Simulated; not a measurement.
## 1T-MnSeTe monolayer in a perpendicular field

Aim: how the 1T-MnSeTe monolayer screens a field along its normal, and what the field does to its bands. A positive field points along +c.

Main program and level: unnamed code; plane-wave DFT, PBE-D3(BJ), built-in PAW.

**1. Starting point**

The cell holds 3 atoms: 1 Te, 1 Mn and 1 Se. Cell: a = 3.637 Å, b = 3.637 Å, c = 36.820 Å, α = 90.0°, β = 90.0°, γ = 120.0°. Vacuum lies along c.

**2. Relaxing the slab**

The starting cell is a guess, so the in-plane lattice and the atoms are relaxed first, with the slab cut off from its images along the normal.

The input, input.yaml:

```yaml
crystal:
  lattice:
    - [3.6372765, 0.0, 0.0]
    - [-1.81863825, 3.1499738496, 0.0]
    - [0.0, 0.0, 36.8202573317]
  atoms:
    - { symbol: Te, position: [0.6666666667, 0.3333333333, 0.4603444198] }
    - { symbol: Mn, position: [0.0, 0.0, 0.5042872039], spin: 4.0 }
    - { symbol: Se, position: [0.3333333333, 0.6666666667, 0.5396555802] }
  periodic: [true, true, false]
magnetization:
  spin_polarized: true
kpoints:
  mp_grid: { grid: [12, 12, 1] }
hamiltonian:
  xc: pbe
  dispersion: d3bj
scf:
  occupations: { method: fermi_dirac, width: 0.05 }
  convergence: { dr2_threshold: 1.0e-09 }
relax:
  f_tol: 0.004
  max_steps: 90
  cell: {}
output:
  write_potential: true
  write_density: true
  volumetric_format: npy
```

Started as:

```sh
$ dft run input.yaml --threads 2 --pin off --max-ram 3072MiB --backend cpu --events-out ev --progress --plain --runs-dir out
```

Numbers of over 12 decimals in the logs are rounded to 6 here.

The log of the run:

```text
Warning: relax.cell: scf.convergence.dr2_threshold = 1e-9 eV is looser than the 1.7971276551e-10 eV advised for a relaxation that steers and ends on the stress (1e-10 eV for each atom of the cell: 3, times the square of relax.cell.stress_2d_tol = 0.05 N/m over 12.9 Å (the atoms' height at the walk's start and 5 Å past either face), 3.870e-2 GPa, over a crystal's default 0.05). What an SCF threshold leaves in a stress goes as its square root, and in the free energy as the threshold itself, and one threshold admits the most on a small cell: [figures from the program's tests cut] Set scf.convergence.dr2_threshold to 1.7971276551e-10 eV or tighter. [rest of the remark cut]
Engine: dft, x86_64-unknown-linux-gnu
Pseudopotentials: kind: paw
Pseudopotential: Te, paw, valence charge 16, recommended cutoff 420 eV (normal), Te.paw
Pseudopotential: Mn, paw, valence charge 15, recommended cutoff 420 eV (normal), Mn.paw
Pseudopotential: Se, paw, valence charge 16, recommended cutoff 420 eV (normal), Se.paw
Functional definition: PBE
  parameter kappa = 0.804
  parameter beta = 0.066725
  exchange = pbe_x(kappa = kappa, mu = beta*pi^2/3)
  correlation = pbe_c(beta = beta)
Crystal: 3 atoms, lattice volume = 421.862 Å³
Basis set: ecut = 420 eV, 8127 PW (Γ), exchange–correlation on 50×50×500 points (8 copies of the dense FFT grid, shifted against one another)
Bands: 31, of which v1, the nominal top of the filled ones, is band 24 counted from 1 (23 counted from 0)
Symmetry: 6 space group operations
Space group: P3m1 (ITA 156), of the structure as read, at distance tolerance 7.5e-5 Å
Magnetic group: BNS 156.49 (UNI 1279), of the structure as read, at distance tolerance 7.5e-5 Å
k-points: 19 of 144 (time reversal used)
Non-local potential: Te, projectors of the file, l = 0: 2, l = 1: 2, l = 2: 2, l = 3: 2
Non-local potential: Mn, projectors of the file, l = 0: 3, l = 1: 2, l = 2: 3, l = 3: 1
Non-local potential: Se, projectors of the file, l = 0: 2, l = 1: 2, l = 2: 3, l = 3: 1
PAW form: soft (Blöchl's): semilocal exchange-correlation on the pseudo side does not see the compensation charge
PAW one-centre angular grid: Te, 590 points (default); XC on 64 Gauss nodes
PAW one-centre angular grid: Mn, 590 points (default); XC on 64 Gauss nodes
PAW one-centre angular grid: Se, 590 points (default); XC on 64 Gauss nodes
Initial density: superposition of atomic densities (neutral atoms: chi_scale 0, normalization atom)
Starting moments: Σ|m| = 4 μB on 1 of 3 sites
Initial wavefunctions: pseudopotential atomic-orbital guess
Functional: x = pbe(κ = 0.804, μ = 0.219515), c = pbe(β = 0.066725)
SCF iter   1: F=—  HF=-16349.308860 eV  |F-HF|=—  |Δ(HF+E_count)|=         —  Δρ=1.04e-2 (↑1.04e-2 ↓7.74e-3)  dr2=1.58e0  dr2_m=1.98e-1  M=3.112 μB ∫|m|=3.983 μB  β_m=0.30  ethr=3.10e-3  ⟨swp⟩=18.0  Hψ=9022  notcnv=0
Mixer restart at iter 1: flushing history
preconditioner: auto → LDOS  [metal: Δε(μ)=0.038 eV  Ē_g=9.070 eV  σ=0.050 eV  W_gap=0.18  n_scr=22 (ndim 8)  ℏωp=7.9 eV  f_vac=0.806  D(μ)=0.99/eV (n_scr^D=6)]
spin=Collinear: LDOS preconditioning applied to the charge; magnetization (m = ρ↑ − ρ↓) channel mixes plain (no charge-response kernel on spin).
SCF iter   2: F=—  HF=-16349.336411 eV  |F-HF|=—  |Δ(HF+E_count)|=   2.76e-2  Δρ=7.30e-3 (↑7.30e-3 ↓5.74e-3)  dr2=5.24e-1  dr2_m=1.15e-1  M=3.101 μB ∫|m|=3.932 μB  β_m=0.53  ethr=3.10e-3  ⟨swp⟩=2.9  Hψ=1990  notcnv=0  defer=79
SCF iter   3: F=—  HF=-16349.570223 eV  |F-HF|=—  |Δ(HF+E_count)|=   2.34e-1  Δρ=4.07e-3 (↑4.07e-3 ↓2.76e-3)  dr2=2.56e-2  dr2_m=4.17e-2  M=3.031 μB ∫|m|=3.761 μB  β_m=0.57  ethr=1.12e-3  ⟨swp⟩=4.1  Hψ=2079  notcnv=0  defer=80
SCF iter   4: F=—  HF=-16349.636881 eV  |F-HF|=—  |Δ(HF+E_count)|=         —  Δρ=4.75e-3 (↑4.13e-3 ↓4.75e-3)  dr2=5.59e-3  dr2_m=7.55e-2  M=2.923 μB ∫|m|=3.492 μB  β_m=0.57  ethr=5.44e-5  ⟨swp⟩=4.2  Hψ=2848  notcnv=0  defer=61
SCF iter   5: F=—  HF=-16349.640199 eV  |F-HF|=—  |Δ(HF+E_count)|=   3.32e-3  Δρ=2.79e-3 (↑2.79e-3 ↓2.53e-3)  dr2=1.62e-3  dr2_m=2.70e-2  M=2.901 μB ∫|m|=3.430 μB  β_m=0.79  ethr=1.19e-5  ⟨swp⟩=3.3  Hψ=2526  notcnv=0  defer=59
SCF iter   6: F=—  HF=-16349.640193 eV  |F-HF|=—  |Δ(HF+E_count)|=   6.14e-6  Δρ=4.49e-4 (↑3.00e-4 ↓4.49e-4)  dr2=2.06e-3  dr2_m=8.81e-5  M=2.862 μB ∫|m|=3.345 μB  β_m=0.72  ethr=3.44e-6  ⟨swp⟩=3.2  Hψ=2796  notcnv=0  defer=59
SCF iter   7: F=—  HF=-16349.639890 eV  |F-HF|=—  |Δ(HF+E_count)|=   3.02e-4  Δρ=1.48e-4 (↑1.48e-4 ↓1.06e-4)  dr2=9.74e-5  dr2_m=3.99e-5  M=2.861 μB ∫|m|=3.338 μB  β_m=0.83  ethr=3.44e-6  ⟨swp⟩=3.0  Hψ=2393  notcnv=0  defer=54
SCF iter   8: F=—  HF=-16349.640001 eV  |F-HF|=—  |Δ(HF+E_count)|=   1.10e-4  Δρ=2.96e-5 (↑2.96e-5 ↓2.67e-5)  dr2=4.48e-6  dr2_m=1.54e-6  M=2.859 μB ∫|m|=3.336 μB  β_m=0.82  ethr=2.07e-7  ⟨swp⟩=3.3  Hψ=2451  notcnv=0  defer=52
SCF iter   9: F=—  HF=-16349.640007 eV  |F-HF|=—  |Δ(HF+E_count)|=   6.11e-6  Δρ=1.25e-5 (↑1.25e-5 ↓9.94e-6)  dr2=2.58e-6  dr2_m=6.01e-8  M=2.859 μB ∫|m|=3.336 μB  β_m=0.79  ethr=9.53e-9  ⟨swp⟩=3.5  Hψ=2593  notcnv=0  defer=52
SCF iter  10: F=—  HF=-16349.640007 eV  |F-HF|=—  |Δ(HF+E_count)|=   2.16e-7  Δρ=6.00e-6 (↑6.00e-6 ↓3.41e-6)  dr2=3.34e-7  dr2_m=1.96e-8  M=2.859 μB ∫|m|=3.336 μB  β_m=0.76  ethr=5.49e-9  ⟨swp⟩=3.8  Hψ=2418  notcnv=0  defer=52
SCF iter  11: F=—  HF=-16349.640007 eV  |F-HF|=—  |Δ(HF+E_count)|=   1.91e-8  Δρ=1.31e-6 (↑1.31e-6 ↓1.17e-6)  dr2=3.54e-8  dr2_m=3.78e-9  M=2.859 μB ∫|m|=3.336 μB  β_m=0.76  ethr=7.12e-10  ⟨swp⟩=3.5  Hψ=2370  notcnv=0  defer=52
SCF iter  12: F=—  HF=-16349.640007 eV  |F-HF|=—  |Δ(HF+E_count)|=   2.14e-8  Δρ=6.58e-7 (↑2.82e-7 ↓6.58e-7)  dr2=2.94e-9  dr2_m=4.36e-10  M=2.859 μB ∫|m|=3.336 μB  β_m=0.73  ethr=7.54e-11  ⟨swp⟩=3.6  Hψ=2252  notcnv=0  defer=52
SCF iter  13: F=—  HF=-16349.640007 eV  |F-HF|=—  |Δ(HF+E_count)|=   5.34e-9  Δρ=2.27e-7 (↑2.27e-7 ↓1.59e-7)  dr2=3.34e-10  dr2_m=1.08e-10  M=2.859 μB ∫|m|=3.336 μB  β_m=0.67  ethr=6.25e-12  ⟨swp⟩=3.4  Hψ=2425  notcnv=0  defer=52
SCF iter  14: F=-16349.640007 eV  HF=-16349.640007 eV  |F-HF|=1.12e-9  |Δ(HF+E_count)|=  8.19e-10  Δρ=1.53e-7 (↑6.76e-8 ↓1.53e-7)  dr2=2.13e-10  dr2_m=1.55e-11  M=2.859 μB ∫|m|=3.336 μB  ethr=1.00e-12  ⟨swp⟩=7.4  Hψ=7308  notcnv=0
[...]
SCF iter   2: F=—  HF=-16349.804931 eV  |F-HF|=—  |Δ(HF+E_count)|=   2.48e-5  Δρ=3.60e-6 (↑3.60e-6 ↓1.39e-6)  dr2=5.91e-8  dr2_m=8.83e-9  M=2.945 μB ∫|m|=3.508 μB  β_m=0.48  ethr=1.54e-10  ⟨swp⟩=4.5  Hψ=3342  notcnv=0
SCF iter   3: F=—  HF=-16349.804931 eV  |F-HF|=—  |Δ(HF+E_count)|=   1.78e-8  Δρ=1.14e-6 (↑1.14e-6 ↓7.85e-7)  dr2=9.03e-9  dr2_m=1.15e-9  M=2.945 μB ∫|m|=3.508 μB  β_m=0.58  ethr=1.26e-10  ⟨swp⟩=2.9  Hψ=2172  notcnv=0
SCF iter   4: F=—  HF=-16349.804931 eV  |F-HF|=—  |Δ(HF+E_count)|=   1.72e-8  Δρ=4.12e-7 (↑4.12e-7 ↓2.61e-7)  dr2=1.19e-9  dr2_m=1.34e-10  M=2.945 μB ∫|m|=3.508 μB  β_m=0.57  ethr=1.92e-11  ⟨swp⟩=2.4  Hψ=1847  notcnv=0
iter 5 met the thresholds in force, and the SCF goes on: an eigenvalue changes by 2.40 meV, over its tolerance of 0.05 meV (output.eigenvalues, Limitations)
SCF iter   5: F=-16349.804931 eV  HF=-16349.804931 eV  |F-HF|=3.50e-9  |Δ(HF+E_count)|=   7.02e-9  Δρ=1.04e-7 (↑1.04e-7 ↓5.80e-8)  dr2=1.32e-10  dr2_m=1.35e-11  M=2.945 μB ∫|m|=3.508 μB  β_m=0.71  ethr=2.13e-12  ⟨swp⟩=16.8  Hψ=8369  notcnv=0
iter 6 met the thresholds in force, and the SCF goes on: an eigenvalue changes by 1.06 meV, over its tolerance of 0.05 meV (output.eigenvalues, Limitations)
SCF iter   6: F=-16349.804931 eV  HF=-16349.804931 eV  |F-HF|=2.84e-10  |Δ(HF+E_count)|=   3.45e-9  Δρ=4.23e-8 (↑4.23e-8 ↓1.50e-8)  dr2=1.16e-11  dr2_m=1.91e-12  M=2.945 μB ∫|m|=3.508 μB  β_m=1.00  ethr=1.00e-12  ⟨swp⟩=8.9  Hψ=6489  notcnv=0
Mixer restart at iter 6: flushing history
iter 7 met the thresholds in force, and the SCF goes on: an eigenvalue changes by 0.09 meV, over its tolerance of 0.05 meV (output.eigenvalues, Limitations)
SCF iter   7: F=-16349.804931 eV  HF=-16349.804931 eV  |F-HF|=3.78e-10  |Δ(HF+E_count)|=  3.06e-10  Δρ=4.61e-8 (↑4.61e-8 ↓3.16e-8)  dr2=2.76e-10  dr2_m=1.04e-12  M=2.945 μB ∫|m|=3.508 μB  β_m=1.00  ethr=1.00e-12  ⟨swp⟩=8.1  Hψ=6426  notcnv=0  κ⁻¹=1.0e0(r=1)
iter 8 met the thresholds in force, and the SCF goes on: an eigenvalue changes by 0.09 meV, over its tolerance of 0.05 meV (output.eigenvalues, Limitations)
SCF iter   8: F=-16349.804931 eV  HF=-16349.804931 eV  |F-HF|=4.24e-10  |Δ(HF+E_count)|=  2.00e-11  Δρ=4.59e-8 (↑4.59e-8 ↓4.23e-8)  dr2=2.78e-10  dr2_m=2.74e-13  M=2.945 μB ∫|m|=3.508 μB  β_m=1.00  ethr=1.00e-12  ⟨swp⟩=6.9  Hψ=5619  notcnv=0  κ⁻¹=5.6e-2(r=2)
SCF iter   9: F=-16349.804931 eV  HF=-16349.804931 eV  |F-HF|=8.91e-11  |Δ(HF+E_count)|=  7.64e-11  Δρ=7.82e-9 (↑7.82e-9 ↓5.08e-9)  dr2=1.54e-12  dr2_m=8.87e-14  M=2.945 μB ∫|m|=3.508 μB  β_m=1.00  ethr=1.00e-12  ⟨swp⟩=1.0  Hψ=1179  notcnv=0  κ⁻¹=1.5e-3(r=3)
SCF iter  10: F=-16349.804931 eV  HF=-16349.804931 eV  |F-HF|=8.73e-11  |Δ(HF+E_count)|=  1.27e-11  Δρ=1.52e-8 (↑1.52e-8 ↓1.40e-8)  dr2=4.61e-12  dr2_m=6.01e-15  M=2.945 μB ∫|m|=3.508 μB  ethr=1.00e-12  ⟨swp⟩=6.4  Hψ=5634  notcnv=0
WARN: dispersion: an atom stands within reach of a switch of its C6 between two reference coordination numbers of its element: through that C6 alone, e_disp changes by 0.025 eV or more while the distances to its neighbours run over a stretch of 0.05 Å that contains this geometry (sites counted from 0 in the run's list of atoms or, in a supercell that it derives, in that cell's: here a list of 3) — site 1 (Mn): coordination number 5.707 (about 5.50 to 5.91 with every neighbour 0.05 Å farther or nearer), switch near 5.763 between the references 1.641 (weight 0.97) and 9.885 (weight 0.03), e_disp changing by some 0.17 eV. [rest of the remark cut]
SCF 16 converged in 10 iterations: F = -16349.804931 eV  dr2 = 4.61e-12
relax step  16: F+E_penalty+E_count = -16349.80493085 eV  Δ(F+E_penalty+E_count) = +1.436e-4 eV  max|allowed force component| = 2.582e-4 eV/Å  Δτ_max = 0.0000 Å  P = +0.002 N/m  Ω = 417.027 Å³  fix = [c, alpha, beta]  reactions: c +0.000 N/m  stress off target by 2.47e-3 N/m on what of the cell is left free  SCF on the basis re-selected at this cell (its energy is not comparable with the rows above)  (10 SCF iters)
basis re-selected at this cell: Δ(F+E_penalty+E_count) = +1.436e-4 eV, ΔP = +0.000 N/m vs the last step (what re-selecting the basis moved, of the pressure what is left beyond the Pulay correction that the steps carried, after the strain that the cell walked since its last selection, with what the two solves' SCF thresholds leave and, on support functions, any second-order correction that the steps lacked; it is no m [...]
WARN: The output density's exchange-correlation potential varies sharply where the density is thin. Do not read a vacuum level from v_tot or v_xc, or from such a field of the output density. On a cell that repeats whose density bears no net charge and no dipole along the vacuum's axis use v_es (v_loc + v_h of the components); under efield.dipole_correction with no amplitude use v_es + v_field, which holds any externa [...]
SCF converged after 10 iterations
an eigenvalue changed by more than its tolerance at an iteration that met the thresholds in force, so the SCF went on 4 times, its first undamped step at iteration 6: the last check found none over its tolerance
Magnetization: 2.9452 μB (24.9726 up, 22.0274 down)
Absolute magnetization: 3.5058 μB (∫|ρ↑−ρ↓|, with the PAW one-centre terms)
Spin contamination: 0.1989 ħ² per cell (⟨S²⟩ above its minimum at these occupations)
Per-site moments (μB) at R_I (Å): [(-0.102952, 1.119338), (2.976459, 1.023796), (-0.063868, 1.023796)]
Free energy (F): -16349.804931 eV
Harris-Foulkes:  -16349.804931 eV  (|F-HF|=8.73e-11)
Internal energy: -16349.792234 eV  (E = F + TS)
E sigma→0 (E₀):  -16349.798582 eV
Entropy (-TS):   -0.012697 eV (-4.232 meV/atom)
Fermi energy:    -4.761419 eV
--- Per-component energies (eV) ---
  E_band       = -1613.874607
  E_kinetic    = 600.446747
  E_local      = -140582.233274  (includes V_loc(G=0)·N_el)
  E_nonlocal   = -660.995779
  E_hartree    = 69918.705315
  E_xc         = -340.708885
  E_vxc        = -345.800130  (∫ρ·V_xc dr)
  E_paw        = -7875.739839  (= ΣΔE_a)
  E_vpaw       = -462.702320  (= ΣTr[D̂ρ^β])
  E_aug_tail   = -0.000778  (compensation charges beyond the density's cutoff)
  E_ewald      = 62591.677257
  E_disp       = -0.942999  (pairwise vdW)
  E_smearing   = -0.012697  (= −TS)
  E_closure    = -0.000000  (closes the sum)
  Σ components = -16349.804931   (vs F -16349.804931, Δ=0.00e0)
--- Forces (eV/Å), atoms counted from 1 ---
  atom   1  Te     0.00000000    -0.00000000    -0.00025826
  atom   2  Mn    -0.00000000     0.00000000     0.00006749
  atom   3  Se    -0.00000000     0.00000000     0.00019065
  max |Σ_I F_I| component: 1.20e-7 eV/Å
--- 2D stress c σ (N/m, compression-positive) ---
        0.002470       0.000000      -0.000000
       -0.000000       0.002470       0.000000
       -0.000000       0.000000       0.000000
  P = ½ c Tr σ = 0.0025 N/m
--- Band table (eV; the first three rows and the last of 38) ---
  k-point 0 ↑: bands = [... 20 lower, -7.4626, -7.2887, -6.0116, -4.2450, -4.2450, -2.7361, -2.7361, -1.0647, ... 3 higher]
  k-point 1 ↑: bands = [... 20 lower, -7.4951, -7.2430, -5.9606, -4.6579, -4.3488, -3.2971, -2.8421, -0.9087, ... 3 higher]
  k-point 2 ↑: bands = [... 20 lower, -7.5685, -7.2484, -5.9671, -5.3578, -4.6537, -4.2460, -3.0546, -0.5546, ... 3 higher]
  k-point 18 ↓: bands = [... 20 lower, -7.1008, -7.0499, -4.0262, -3.8911, -3.8701, -3.3505, -2.7784, 0.1691, ... 3 higher]
  the weakly bound empty levels are not read free of the cell's end (no_gap_told)
--- Relaxed structure (15 steps of the walk, 14 accepted, 1 SCFs on fresh bases) ---
  F+E_penalty+E_count = -16349.80493085 eV   max|allowed force component| = 2.582e-4 eV/Å   (the final SCF, on the basis selected at the relaxed cell)
  cell:  # Å, volume = 417.0269 Å³
    - [3.616374, 0, 0]
    - [-1.808187, 3.131871, 0]
    - [0, 0, 36.8202573317]
  atoms:
    - { symbol: Te, position: [0.666667, 0.333333, 0.457900] }
    - { symbol: Mn, position: [1.4806400854478146e-19, 2.9612801708956296e-19, 0.504972] }
    - { symbol: Se, position: [0.333333, 0.666667, 0.541415] }
```

Run time: 2.1 min. Hardware: 2 threads of AMD EPYC 9R45, shared host; peak memory 0.99 GiB; 4.1 min of CPU time.

Step by step:

```
step  energy less that of the first step (eV)  largest force component (eV/Å)  volume (Å³)
   1                                   0.0000                          0.5054       421.86
   2                                  -0.1462                          0.5468       419.90
   3                                  -0.1156                          2.9375       416.65
   4                                  -0.1533                          0.4332       422.24
   5                                  -0.1578                          0.7710       421.45
   6                                  -0.1611                          0.2982       420.71
   7                                  -0.1638                          0.1704       419.53
   8                                  -0.1639                          0.3230       416.85
   9                                  -0.1648                          0.0651       417.80
  10                                  -0.1649                          0.0392       417.48
  11                                  -0.1650                          0.0420       417.26
  12                                  -0.1650                          0.0411       417.12
  13                                  -0.1651                          0.0184       416.84
  14                                  -0.1651                          0.0068       416.92
  15                                  -0.1651                          0.0003       417.03
 16*                                  -0.1649                          0.0003       417.03
```

Relaxation steps marked * repeat the geometry before them on a plane-wave basis chosen anew for their cell, so energy and pressure can jump there. Relaxation step 3 was tried and not accepted.

The run keeps the 6 symmetry operations that it works with, so distortions that break them were not tested.

```
cell as run  before  after  change
      a (Å)   3.637  3.616  -0.6 %
      b (Å)   3.637  3.616  -0.6 %
```

The atoms that moved most (Å, along periodic axes as changes of fractional coordinates times the final cell, across vacuum about the mean position):

```
atom     dx     dy      dz  length
 Te1  0.000  0.000  -0.090   0.090
 Se3  0.000  0.000   0.065   0.065
 Mn2  0.000  0.000   0.025   0.025
```

The relaxed structure:

```xyz
3
Lattice="3.6164 0.0000 0.0000 -1.8082 3.1319 0.0000 0.0000 0.0000 36.8203" Properties=species:S:1:pos:R:3
Te    1.8082    1.0440   16.8600
Mn    0.0000    0.0000   18.5932
Se    0.0000    2.0879   19.9351
```

Numbers from this step:

| Quantity | Value |
| --- | --- |
| energy at zero smearing | -16349.7986 eV |
| total moment | 2.945 μB |
| site moments | -0.1030, 2.976, -0.06387 μB |

Site moment by atom:

```
atom  site moment (μB)
 Te1             -0.10
 Mn2              2.98
 Se3             -0.06
```

The lattice constant a goes from 3.637 to 3.616 Å.

(Continued in part 2 of 3.)

[Logs are printed without paths, hosts, clocks, repeated set-up lines and the standing remarks that a program may print on its own settings, such as how far it seeks lower states.]

[Hosts, paths, dates, database ids (printed as entryN), source tags and the programs' standing remarks are cut or masked in the printed files.]

[Maps of the electrostatic potential energy from the program leave out the sawtooth potential of an applied field or a dipole correction, so their vacuum need not be flat; planar profiles and work functions include it.]
